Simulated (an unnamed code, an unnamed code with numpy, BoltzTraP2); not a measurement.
# Strain and the band edges of Sr2SO (invented, alpha-NaFeO2 type), part 2 of 2

What does a small strain do to the gap and valleys of Sr2SO (invented, alpha-NaFeO2 type)? The cell was relaxed beforehand at this level; its volume lies 1.5 % over that of the starting entry.

unnamed code; DFT PBE, scalar-relativistic, plane waves, PAW.

So far. Step 5 (Strained cell: uniform, -0.5 %): The pressure is 0.95 GPa.

### 8. Strained cell: along z, +0.5 %

A stretch along z gives the potentials and stresses for that axis.

The cell differs from the one that the last finished run ended in (a 6.948 → 6.982 Å, b 6.948 → 6.982 Å, c 6.951 → 6.982 Å).

input.yaml reads:

```yaml
crystal:
  lattice:
    - [1.9794680156, 1.1428463917, 6.5973751037]
    - [-1.9794680156, 1.1428463917, 6.5973751037]
    - [0.0, -2.2856927833, 6.5973751037]
  atoms:
    - { symbol: O, position: [1.0, 0.0, 0.0] }
    - { symbol: S, position: [0.5, 0.5, 0.5] }
    - { symbol: Sr, position: [0.2603313032, 0.2603313032, 0.2603313032] }
    - { symbol: Sr, position: [0.7396686968, 0.7396686968, 0.7396686968] }
kpoints:
  mp_grid: { grid: [6, 6, 6] }
hamiltonian:
  xc: pbe
scf:
  occupations: { method: gaussian, width: 0.01 }
  n_extra_bands: 8
output:
  forces: true
  stress: true
  eigenvalues: true
  eigenstates:
    kpoints:
      - [0.0, 0.5, 0.5]
      - [0.5, 0.0, 0.5]
      - [0.5, 0.5, 0.0]
      - [0.0, 0.0, 0.0]
      - [0.0, 0.0, 0.0]
  write_potential: true
  volumetric_format: npy
relax:
  adjacent_minimum: "off"
  f_tol: 0.002
  max_steps: 30
```

On the command line:

```sh
dft run input.yaml --threads 2 --pin off --max-ram 5120MiB --backend cpu --events-out ev --progress --plain --runs-dir out
```

Numbers of over 12 decimals in the logs are rounded to 6 here.

What it wrote:

```text
[...]
Crystal: 4 atoms, lattice volume = 89.549 Å³
Basis set: ecut = 420 eV, 1757 PW (Γ), FFT grids on a1−a2, a2, −a2+a3, exchange–correlation on 54×96×54 points (8 copies of the dense FFT grid, shifted against one another)
Bands: 24, of which v1, the nominal top of the filled ones, is band 16 counted from 1 (15 counted from 0)
Symmetry: 12 space group operations
[...]
--- Relaxed structure (3 steps of the walk, 2 accepted, 0 SCFs on fresh bases) ---
  F+E_penalty+E_count = -8564.82494650 eV   max|allowed force component| = 4.952e-5 eV/Å
  atoms:
    - { symbol: O, position: [1.0, 0.0, 0.0] }
    - { symbol: S, position: [0.500000, 0.500000, 0.5] }
    - { symbol: Sr, position: [0.260265, 0.260265, 0.260265] }
    - { symbol: Sr, position: [0.739735, 0.739735, 0.739735] }
[key lines of the parts left out:]
SCF converged after 6 iterations
Free energy (F): -8564.824947 eV
Fermi energy:    8.119184 eV
P = ⅓ Tr σ = -0.3056 GPa (-3.056 kbar)
```

Wall time 5.6 s (2 threads of Arm Neoverse V2, shared host); peak memory 0.37 GiB.

From the run's Fermi level; bands 1 to 16 are filled. Levels at the listed points:

```tsv
k1	k2	k3	band 14 (eV)	band 15 (eV)	band 16 (eV)	band 17 (eV)	band 18 (eV)	band 19 (eV)
0	0.5	0.5	-2.48	-1.939	-1.664	1.233	4.515	4.609
0.5	0	0.5	-2.48	-1.939	-1.664	1.233	4.515	4.609
0.5	0.5	0	-2.48	-1.939	-1.664	1.233	4.515	4.609
0	0	0	-1.657	-1.233	-1.233	1.749	3.442	3.58
0	0	0	-1.657	-1.233	-1.233	1.749	3.442	3.58
```

### 9. Strained cell: along z, -0.5 %

The opposite sign, so that central differences cancel the even orders.

The cell differs from the one that the last finished run ended in (a 6.982 → 6.920 Å, b 6.982 → 6.920 Å, c 6.982 → 6.920 Å, α 32.9 → 33.2°, β 32.9 → 33.2°, γ 32.9 → 33.2°).

Edit input.yaml of step 8 so:

```diff
@@ -2,5 +2,5 @@
   lattice:
-    - [1.9794680156, 1.1428463917, 6.5973751037]
-    - [-1.9794680156, 1.1428463917, 6.5973751037]
-    - [0.0, -2.2856927833, 6.5973751037]
+    - [1.9794680156, 1.1428463917, 6.5317295803]
+    - [-1.9794680156, 1.1428463917, 6.5317295803]
+    - [0.0, -2.2856927833, 6.5317295803]
   atoms:
```

What it wrote:

```text
[...]
Crystal: 4 atoms, lattice volume = 88.658 Å³
Basis set: ecut = 420 eV, 1749 PW (Γ), FFT grids on a1−a2, a2, −a2+a3, exchange–correlation on 54×96×54 points (8 copies of the dense FFT grid, shifted against one another)
Bands: 24, of which v1, the nominal top of the filled ones, is band 16 counted from 1 (15 counted from 0)
Symmetry: 12 space group operations
[...]
--- Relaxed structure (3 steps of the walk, 2 accepted, 0 SCFs on fresh bases) ---
  F+E_penalty+E_count = -8564.82498219 eV   max|allowed force component| = 2.415e-5 eV/Å
  atoms:
    - { symbol: O, position: [1.0, 0.0, 0.0] }
    - { symbol: S, position: [0.500000, 0.500000, 0.5] }
    - { symbol: Sr, position: [0.260391, 0.260391, 0.260391] }
    - { symbol: Sr, position: [0.739609, 0.739609, 0.739609] }
[key lines of the parts left out:]
SCF converged after 6 iterations
Free energy (F): -8564.824982 eV
Fermi energy:    8.203279 eV
P = ⅓ Tr σ = 0.3136 GPa (3.136 kbar)
```

The job ended after 5.6 s (2 threads; peak memory 0.37 GiB; 11 s of CPU time).

From the run's Fermi level; bands 1 to 16 are filled. Levels at the listed points:

```tsv
k1	k2	k3	band 14 (eV)	band 15 (eV)	band 16 (eV)	band 17 (eV)	band 18 (eV)	band 19 (eV)
0	0.5	0.5	-2.449	-1.91	-1.667	1.238	4.581	4.678
0.5	0	0.5	-2.449	-1.91	-1.667	1.238	4.581	4.678
0.5	0.5	0	-2.449	-1.91	-1.667	1.238	4.581	4.678
0	0	0	-1.619	-1.238	-1.238	1.846	3.491	3.57
0	0	0	-1.619	-1.238	-1.238	1.846	3.491	3.57
```

### 10. Deformation potentials

Levels of different cells share no zero. Differences between bands need none; single edges are taken against a deep semicore band.

This step: DFT PBE, scalar-relativistic, plane waves, PAW (unnamed code with numpy post-processing).

Numbers from this step:

```
modulus for uniform scaling (Voigt)     : 61 GPa
conduction volume potential             : 4.686 eV, from the deepest semicore band
valence volume potential                : 2.698 eV, from the deepest semicore band
longitudinal constants                  : 100.4, 100.4, 113.5 GPa, along x, y and z of the run's Cartesian frame, ions relaxed
effective acoustic potentials           : 4.76, 4.45 eV, electrons and holes, as the scattering model takes them: the volume part, with a shear part where a uniaxial potential or b and d were obtained; below cubic symmetry the r.m.s. over the strain directions that were run, each counted once
bulk modulus                            : 60.9 GPa
volume deformation potential of the gap : 1.988 eV, dE_gap/dlnV
pressure coefficient of the gap         : -33.6 meV/GPa
```

Central differences at +-0.005; hydro per unit volume strain; mean over a degenerate set; potential at the nuclei: smooth potential under a Gaussian of 0.2 Å, mean over atoms; neither reference gives absolute potentials. Deformation, by row:

```tsv
strain	band	point	kx (Å⁻¹)	ky (Å⁻¹)	kz (Å⁻¹)	dE/d(strain), from the electrostatic potential at the nuclei (eV)	the same from the deepest semicore band (eV)	lowest branch less the mean (eV)	highest branch less the mean (eV)
hydro	conduction	F	0.794	0.458	-0.319	-	4.686	-	-
hydro	conduction	Γ	0	0	0	-	-1.92	-	-
hydro	valence	Γ	0	0	0	-	2.698	0	0
xx	conduction	F	0.794	0.458	-0.319	-	5.353	-	-
xx	conduction	F	0	-0.916	-0.319	-	3.185	-	-
xx	conduction	Γ	0	0	0	-	-0.653	-	-
xx	valence	Γ	0	0	0	-	1.148	-2.286	2.286
zz	conduction	F	0.794	0.458	-0.319	-	4.78	-	-
zz	conduction	Γ	0	0	0	-	-4.453	-	-
zz	valence	Γ	0	0	0	-	5.748	0	0
```

One per cent more volume, by uniform scaling, moves the gap of 2.47 eV by +20 meV.

### 11. Summary of results

```yaml
modulus_for_uniform_scaling_voigt: 61 GPa
conduction_volume_potential: 4.686 eV, from the deepest semicore band
valence_volume_potential: 2.698 eV, from the deepest semicore band
longitudinal_constants: 100.4, 100.4, 113.5 GPa, along x, y and z of the run's Cartesian frame, ions relaxed
effective_acoustic_potentials: 4.76, 4.45 eV, electrons and holes, as the scattering model takes them: the volume part, with a shear part where a uniaxial potential or b and d were obtained; below cubic symmetry the r.m.s. over the strain directions that were run, each counted once
bulk_modulus: 60.9 GPa
volume_deformation_potential_of_the_gap: 1.988 eV, dE_gap/dlnV
pressure_coefficient_of_the_gap: -33.6 meV/GPa
```

**Reading.** The gap changes by 1.99 eV per unit of uniform volume strain, and by -34 meV per GPa of hydrostatic pressure. Uniform shrinking of the cell narrows the gap. Differences between bands need no reference. Shifts of a single edge depend on the reference, and the one used here is not absolute. Spin–orbit coupling is left out, which can shift and split bands of the heavier elements. The structure was built on a prototype and is not known to exist; its stability against other structures was not tested.

[Launcher and loader lines and one remark on files are left out of these logs.]

[Logs are printed without paths, hosts, clocks, repeated set-up lines and the standing remarks that a program may print on its own settings, such as how far it seeks lower states.]

[Hosts, paths, dates, database ids (printed as entryN), source tags and the programs' standing remarks are cut or masked in the printed files.]
